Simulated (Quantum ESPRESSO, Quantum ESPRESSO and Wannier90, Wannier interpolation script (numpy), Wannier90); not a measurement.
# Fe: Hall response along the path from bcc to fcc

Aim: follow the Hall response of Fe as the cell is stretched from bcc to fcc at fixed volume.

Main program and level: Quantum ESPRESSO and Wannier90; PBE, plane waves, spinors with spin–orbit coupling; Wannier interpolation.

Most raw output is cut from this account.

### 1. The starting structure

It takes space group Im-3m (No. 229, cubic). Conventional cell: a = 2.867 Å, b = 2.867 Å, c = 2.867 Å, α = 90.00°, β = 90.00°, γ = 90.00°. Nearest to Fe lie 8 Fe at 2.48 Å. body-centred tetragonal cell at the summed volumes of the elements.

Body-centred tetragonal cell at the summed volumes of the elements.

 

### 2. SCF on spinors, Quantum ESPRESSO

Anomalous and spin Hall currents need spin–orbit coupling here, so the states are spinors from the start. The run fixes the density and the energy scale for the windows of the Wannier step. With the coupling on, the direction of the moments lowers the symmetry and decides which components may be finite.

Starting order: parallel moments, majority spin along (0.00, 0.00, 1.00).

Input file scf.in:

```
&control
  calculation = 'scf', prefix = 'w', outdir = './tmp', pseudo_dir = './pseudo'
/
&system
  ibrav = 0, nat = 1, ntyp = 1
  ecutwfc = 77
  occupations = 'smearing', smearing = 'fd', degauss = 0.003675
  nbnd = 29
  noncolin = .true., lspinorb = .true.
  starting_magnetization(1) = 0.244, angle1(1) = 0.0000, angle2(1) = 0.0000
/
&electrons
  conv_thr = 1e-09, mixing_beta = 0.4, mixing_mode = 'plain', electron_maxstep = 100
/
CELL_PARAMETERS angstrom
 -1.43338141 1.43338141 1.43338141
 1.43338141 -1.43338141 1.43338141
 1.43338141 1.43338141 -1.43338141
ATOMIC_SPECIES
 Fe 1.0 Fe.upf
ATOMIC_POSITIONS crystal
 Fe 0.00000000 0.00000000 0.00000000
K_POINTS automatic
 10 10 10 0 0 0
```

Command:

```console
$ OMP_NUM_THREADS=1 mpirun -n 4 pw.x -nk 4 -in scf.in > scf.out
```

Wall time 34 s (4 MPI ranks of Arm Neoverse V1, shared host).

Read from the output:

```yaml
fermi_energy: 17.70 eV
magnetization: 0, 0, 2.24 μB
absolute_magnetization: 2.41 μB
```

The run ends ferromagnetic, in the typed pattern.

### 3. Non-self-consistent run

This interface needs every point of a uniform mesh, without symmetry, and many empty states for the outer window.

Input file nscf.in:

```
&control
  calculation = 'nscf', prefix = 'w', outdir = './tmp', pseudo_dir = './pseudo', verbosity = 'low'
/
&system
  ibrav = 0, nat = 1, ntyp = 1
  ecutwfc = 77
  occupations = 'smearing', smearing = 'fd', degauss = 0.003675
  nbnd = 46
  noncolin = .true., lspinorb = .true.
  starting_magnetization(1) = 0.244, angle1(1) = 0.0000, angle2(1) = 0.0000
  nosym = .true., noinv = .true.
/
&electrons
  conv_thr = 1e-09, mixing_beta = 0.4, mixing_mode = 'plain', electron_maxstep = 100, diago_full_acc = .true.
/
CELL_PARAMETERS angstrom
 -1.43338141 1.43338141 1.43338141
 1.43338141 -1.43338141 1.43338141
 1.43338141 1.43338141 -1.43338141
ATOMIC_SPECIES
 Fe 1.0 Fe.upf
ATOMIC_POSITIONS crystal
 Fe 0.00000000 0.00000000 0.00000000
K_POINTS crystal
343
 0.0000000000 0.0000000000 0.0000000000 0.00291545
 0.0000000000 0.0000000000 0.1428571429 0.00291545
 0.0000000000 0.0000000000 0.2857142857 0.00291545
 ... (the rest of the uniform mesh)
```

Command:

```console
$ OMP_NUM_THREADS=1 mpirun -n 4 pw.x -nk 4 -in nscf.in > nscf.out
```

Wall time 1.7 min (4 MPI ranks).

### 4. Overlaps, projections and spin matrices

Overlaps between neighbouring points give spreads and the position operator; the spin matrices serve the spin current.

Input file pw2wan.in:

```
&inputpp
  outdir = './tmp', prefix = 'w', seedname = 'w'
  write_mmn = .true., write_amn = .true., write_spn = .true., spn_formatted = .true.
/
```

Command:

```console
$ OMP_NUM_THREADS=1 mpirun -n 4 pw2wannier90.x -in pw2wan.in > pw2wannier90.out
```

Wall time 36 s (4 MPI ranks); 2.4 min of CPU time.

### 5. Wannier90

The subspace is chosen for smoothness across the zone with the frozen states kept; with no localisation steps the functions are the projections of the trial orbitals on that subspace.

Input file w.win:

```
num_wann = 18
num_bands = 38
exclude_bands = 1-8
dis_win_max = 68.44
dis_froz_max = 20.7
dis_num_iter = 100
dis_conv_tol = 1e-7
dis_mix_ratio = 0.8
num_iter = 0
conv_tol = 1e-6
conv_window = 4
num_print_cycles = 50
guiding_centres = true
spinors = true
spn_formatted = true
write_u_matrices = true
begin projections
f=0.000000,0.000000,0.000000:s;p;d
end projections
begin unit_cell_cart
ang
 -1.43338141 1.43338141 1.43338141
 1.43338141 -1.43338141 1.43338141
 1.43338141 1.43338141 -1.43338141
end unit_cell_cart
begin atoms_frac
Fe 0.00000000 0.00000000 0.00000000
end atoms_frac
mp_grid = 7 7 7
begin kpoints
 0.0000000000 0.0000000000 0.0000000000
 0.0000000000 0.0000000000 0.1428571429
 0.0000000000 0.0000000000 0.2857142857
 ... (the rest of the uniform mesh)
end kpoints
```

Command:

```console
$ OMP_NUM_THREADS=1 mpirun -n 4 wannier90.x w > wannier90.out
```

Read from the output:

| Quantity | Value |
| --- | --- |
| gauge-invariant spread | 10.00 Å² |
| diagonal spread | 9.54e-6 Å² |
| off-diagonal spread | 8.229 Å² |
| total spread | 18.23 Å² |

Interpolated by postw90 (geninterp) along a path through the zone, the model misses the run's bands near the Fermi energy by 7.6 meV r.m.s. (54 meV at most).

### 6. Berry-phase sums

The Berry curvature peaks sharply where spin–orbit coupling splits states near the Fermi energy, so the sum is repeated on finer meshes, and a temperature smooths the occupation step.

A script takes Wannier90's subspace and gauge as they are, with no iterations of its own, and reads the exact spin matrices. Pairs of states closer than 0.02 eV are damped in the spin and orbital sums (the key broadening serves the optics alone). Meshes are rounded to multiples of the Wannier mesh, and the results are averaged over the point group, which imposes its zeros and equalities. The key l_leaves_out drops the listed p shells from the orbital operator. Vectors are given as (σ_yz, σ_zx, σ_xy). The axis is that of the majority spin, which the programs print as a positive magnetization (up less down electrons); the magnetic moment of electrons points against their spin, so papers that count along it give the other sign.

Input file berry.in:

```
seed = w
model = wannier90
reduce_mesh = true
fermi_energy = 17.69609
temperature = 300
threads = 4
electrons = 8
moments = -0.000 -0.000 2.318
meshes = 49 49 49  105 105 105  154 154 154
outer_window = 9.31 68.44
frozen_window = 9.31 20.7
l_leaves_out = 2  # p shells of the metals
broadening = 0.2
plane = -0.5 -0.0 -0.5  1 0 0  0 0 1
plane_points = 61
node_window = 0.2
node_mesh = 14
```

Command:

```console
$ python berry.py berry.in
```

Elapsed: 91 s, on 4 threads; peak memory 0.49 GiB; 5.5 min of CPU time.

The model follows the run's bands within 1.5 eV of the Fermi energy to 7.6 meV r.m.s. and 54 meV at worst, inside the 50 and 400 meV that were set as limits.

On the meshes from coarse to fine the Hall conductivity along the spin axis at 300 K reads -784, -753 and -758 S/cm. The last step changes it by under 1 %, so at the Fermi energy the sum has settled for this model.

On the meshes from coarse to fine the spin Hall component z:xy at 300 K reads 113, 101 and 105 (hbar/e) S/cm. The last step changes it by about 4 %.

T = 300 K, mesh [154, 154, 154]. Anomalous Hall conductivity, xy against shift of the Fermi energy, zero at the neutral filling:

shift of the Fermi energy (eV), anomalous Hall conductivity, xy (S/cm) and a bar from the least value:
```
    -1.50        375 ###########################
    -1.40        591 ##############################
    -1.30         31 ######################
    -1.20       -837 ##########
    -1.10      -1039 ########
    -1.00      -1595 
    -0.90       -359 #################
    -0.80        401 ###########################
    -0.65        323 ##########################
    -0.55        225 #########################
    -0.45       -150 ####################
    -0.35       -336 #################
    -0.25       -495 ###############
    -0.15       -754 ############
    -0.05       -780 ###########
     0.00       -758 ###########
     0.05       -700 ############
     0.15       -686 ############
     0.25       -607 ##############
     0.35       -412 ################
     0.45       -396 ################
     0.55       -390 #################
     0.65       -382 #################
     0.80       -366 #################
     0.90       -355 #################
     1.00       -346 #################
     1.10       -352 #################
     1.20       -372 #################
     1.30       -388 #################
     1.40       -391 #################
     1.50       -419 ################
```

T = 300 K, mesh [154, 154, 154]. Table of spin Hall conductivity, z:xy by shift of the Fermi energy, zero at the neutral filling:

shift of the Fermi energy (eV), spin Hall conductivity, z:xy ((hbar/e) S/cm) and a bar from the least value:
```
    -1.50       -204 ###
    -1.40       -212 ##
    -1.30       -284 
    -1.20       -132 #####
    -1.10        -11 #########
    -1.00        571 #############################
    -0.90        603 ##############################
    -0.80         32 ###########
    -0.65        -24 #########
    -0.55        -11 #########
    -0.45         49 ###########
    -0.35         84 ############
    -0.25         96 #############
    -0.15         55 ###########
    -0.05        105 #############
     0.00        105 #############
     0.05         69 ############
     0.15         31 ###########
     0.25          3 ##########
     0.35        -64 #######
     0.45        -81 #######
     0.55        -88 #######
     0.65        -90 #######
     0.80        -80 #######
     0.90        -70 #######
     1.00        -56 ########
     1.10        -43 ########
     1.20        -31 #########
     1.30        -19 #########
     1.40         -4 #########
     1.50         21 ##########
```

### 7. The state with spin–orbit coupling, Quantum ESPRESSO

The next member (c/a = 1.059) is run with the same steps, on meshes that follow the cell.

Starting order: parallel moments, majority spin along (0.00, 0.00, 1.00).

The cell differs from the one that the last finished run ended in (α 109.5 → 111.1°, β 109.5 → 111.1°, γ 109.5 → 106.3°; other edges change by under 0.2 %).

Edit scf.in of step 2 so:

```diff
@@ -15,5 +15,5 @@
 CELL_PARAMETERS angstrom
- -1.43338141 1.43338141 1.43338141
- 1.43338141 -1.43338141 1.43338141
- 1.43338141 1.43338141 -1.43338141
+ -1.40617514 1.40617514 1.48938326
+ 1.40617514 -1.40617514 1.48938326
+ 1.40617514 1.40617514 -1.48938326
 ATOMIC_SPECIES
```

Command:

```console
$ OMP_NUM_THREADS=1 mpirun -n 4 pw.x -nk 4 -in scf.in > scf.out
```

Elapsed: 34 s, on 4 MPI ranks.

This step gave:

```
Fermi energy           : 17.74 eV
magnetization          : 0, 0, 2.3 μB
absolute magnetization : 2.46 μB
```

The run ends ferromagnetic, in the typed pattern.

### 8. Wannier90

Wannier90 is run for this member, with no localisation steps.

Edit w.win of step 5 so:

```diff
@@ -3,4 +3,4 @@
 exclude_bands = 1-8
-dis_win_max = 68.44
-dis_froz_max = 20.7
+dis_win_max = 68.7
+dis_froz_max = 20.74
 dis_num_iter = 100
@@ -21,5 +21,5 @@
 ang
- -1.43338141 1.43338141 1.43338141
- 1.43338141 -1.43338141 1.43338141
- 1.43338141 1.43338141 -1.43338141
+ -1.40617514 1.40617514 1.48938326
+ 1.40617514 -1.40617514 1.48938326
+ 1.40617514 1.40617514 -1.48938326
 end unit_cell_cart
```

Command:

```console
$ OMP_NUM_THREADS=1 mpirun -n 4 wannier90.x w > wannier90.out
```

Numbers from this step:

```
gauge-invariant spread : 10.02 Å²
diagonal spread        : 7.70e-6 Å²
off-diagonal spread    : 8.237 Å²
total spread           : 18.26 Å²
```

Interpolated by postw90 (geninterp) along a path through the zone, the model misses the run's bands near the Fermi energy by 6.3 meV r.m.s. (42 meV at most).

### 9. Sums over the zone

The same sums are made on Wannier90's model.

Input file berry.in:

```
seed = w
model = wannier90
reduce_mesh = true
fermi_energy = 17.73986
temperature = 300
threads = 4
electrons = 8
moments = 0.000 -0.000 2.373
meshes = 49 49 49  105 105 105  154 154 154
outer_window = 9.3 68.7
frozen_window = 9.3 20.74
l_leaves_out = 2  # p shells of the metals
broadening = 0.2
plane = -0.5 -0.0 -0.5  1 0 0  0 0 1
plane_points = 61
node_window = 0.2
node_mesh = 14
```

Command:

```console
$ python berry.py berry.in
```

The job ended after 89 s (4 threads; peak memory 0.49 GiB; 5.4 min of CPU time).

The model follows the run's bands within 1.5 eV of the Fermi energy to 6.3 meV r.m.s. and 42 meV at worst, inside the 50 and 400 meV that were set as limits.

On the meshes from coarse to fine the Hall conductivity along the spin axis at 300 K reads -703, -750 and -715 S/cm. The last step changes it by about 5 %.

On the meshes from coarse to fine the spin Hall component z:xy at 300 K reads 168, 185 and 172 (hbar/e) S/cm. The last step changes it by about 7 %.

### 10. The other members

The remaining members follow the same steps, on meshes that follow the cell. Their meshes and the values on the three meshes of the zone sum are listed; a run whose values don't stand shows the reason.

```
        run  SCF mesh  Wannier mesh   finest sum  net moment (μB)  Hall value where the run is magnetic, else spin Hall, on the three meshes
c/a = 1.118  11×11×11         7×7×7  154×154×154             2.43                                                           -713, -803, -771
c/a = 1.178  11×11×11         7×7×7  154×154×154             2.50                                                           -494, -548, -520
c/a = 1.237  11×11×11         7×7×7  154×154×154             2.54                                                           -513, -522, -696
c/a = 1.296  11×11×11         7×7×7  154×154×154             2.57                                                           -695, -699, -696
c/a = 1.355  11×11×11         7×7×7  154×154×154             2.57                                                           -958, -949, -956
```

### 11. The runs together

```
        run  Hall conductivity along the spin axis (S/cm)  spin Hall conductivity ((hbar/e) S/cm)  miss along the path near the Fermi energy, r.m.s. (eV)
c/a = 1.000                                          -758                                     105                                                  0.0076
c/a = 1.059                                          -715                                     172                                                  0.0063
c/a = 1.118                                          -771                                     133                                                  0.0101
c/a = 1.178                                          -520                                      -1                                                  0.0173
c/a = 1.237                                          -696                                     -77                                                  0.0132
c/a = 1.296                                          -696                                    -178                                                   0.015
c/a = 1.355                                          -956                                    -386                                                  0.0221
```

The runs together. The anomalous Hall conductivity by shift of the Fermi energy, zero at the neutral filling:

```
shift of the Fermi energy (eV)  c/a = 1.000 (S/cm)  c/a = 1.059 (S/cm)  c/a = 1.118 (S/cm)  c/a = 1.178 (S/cm)  c/a = 1.237 (S/cm)  c/a = 1.296 (S/cm)
                          -1.4                 591               -32.1                -720                -870                -763                -588
                          -1.2                -837               -1433                -695               -1127               -1120               -1150
                          -1.0               -1595                -767               -1447               -1080                -949               -1215
                          -0.8                 401                -402                -726                -766                -995                -944
                          -0.6                 352                -166                -432                -207                -467                -475
                          -0.4                -243                -369                -530                -529                -402                -462
                          -0.2                -625                -566               -1052               -1050                -859                -680
                           0.0                -758                -715                -770                -520                -696                -696
                           0.2                -708                -834                -508                -614                -879               -1229
                           0.4                -402                -513                -725                -860               -1062                -957
                           0.6                -386                -488                -568                -788                -685                -618
                           0.8                -366                -486                -595                -676                -695                -495
                           1.0                -346                -436                -569                -646                -561                -419
                           1.2                -372                -425                -622                -490                -221                -404
                           1.4                -391                -485                -510                -210                -317                -182
```

### 12. Results

* Hall conductivity along the spin axis, c/a = 1.000: -758 S/cm
* Hall conductivity along the spin axis, c/a = 1.059: -715 S/cm
* Hall conductivity along the spin axis, c/a = 1.118: -771 S/cm
* Hall conductivity along the spin axis, c/a = 1.178: -520 S/cm
* Hall conductivity along the spin axis, c/a = 1.237: -696 S/cm, in doubt
* Hall conductivity along the spin axis, c/a = 1.296: -696 S/cm
* Hall conductivity along the spin axis, c/a = 1.355: -956 S/cm

Along the series the Hall conductivity along the spin axis reads -758, -715, -771, -520, -696?, -696 and -956 S/cm (? marks a value in doubt); its largest size is found for c/a = 1.355. The cells are built from the volumes of the elements and weren't relaxed. In doubt for c/a = 1.000: the spin Hall value (on the coarsest mesh the averaging over the point group removed a part that isn't small against it). In doubt for c/a = 1.059: the spin Hall value (on the coarsest mesh the averaging over the point group removed a part that isn't small against it). In doubt for c/a = 1.118: the spin Hall value (on the coarsest mesh the averaging over the point group removed a part that isn't small against it). In doubt for c/a = 1.178: the spin Hall value (its sign changes between the meshes; on the coarsest mesh the averaging over the point group removed a part that isn't small against it). In doubt for c/a = 1.237: the Hall value (not converged in the mesh) and the spin Hall value (on the coarsest mesh the averaging over the point group removed a part that isn't small against it). In doubt for c/a = 1.296: the spin Hall value (on the coarsest mesh the averaging over the point group removed a part that isn't small against it). The net moments of the self-consistent runs, an atom, are 2.24 μB (c/a = 1.000), 2.30 μB (c/a = 1.059), 2.43 μB (c/a = 1.118), 2.50 μB (c/a = 1.178), 2.54 μB (c/a = 1.237), 2.57 μB (c/a = 1.296) and 2.57 μB (c/a = 1.355). The non-self-consistent and interface steps are shown for the first run alone. Only the intrinsic part is computed; wherever there are carriers, scattering adds side-jump and skew parts of either sign. The typed magnetic state was kept; it was not shown to be the lowest, and a real sample may order otherwise. The atoms were not relaxed.

[Logs and program files are shortened in this print: banners, set-up blocks, solver, clock and traceback lines can be left out without a mark of their own.]

[Logs are printed without paths, hosts, clocks, repeated set-up lines and the standing remarks that a program may print on its own settings, such as how far it seeks lower states.]

[Hosts, paths, dates, database ids (printed as entryN), source tags and the programs' standing remarks are cut or masked in the printed files.]

[Where a cell is said to come from a database of computed structures, the database is the Materials Project.]

[Lattice constants of own cells that a recipe calls measured were typed without a cited source.]

[This study's Quantum ESPRESSO runs used version 7.5.]
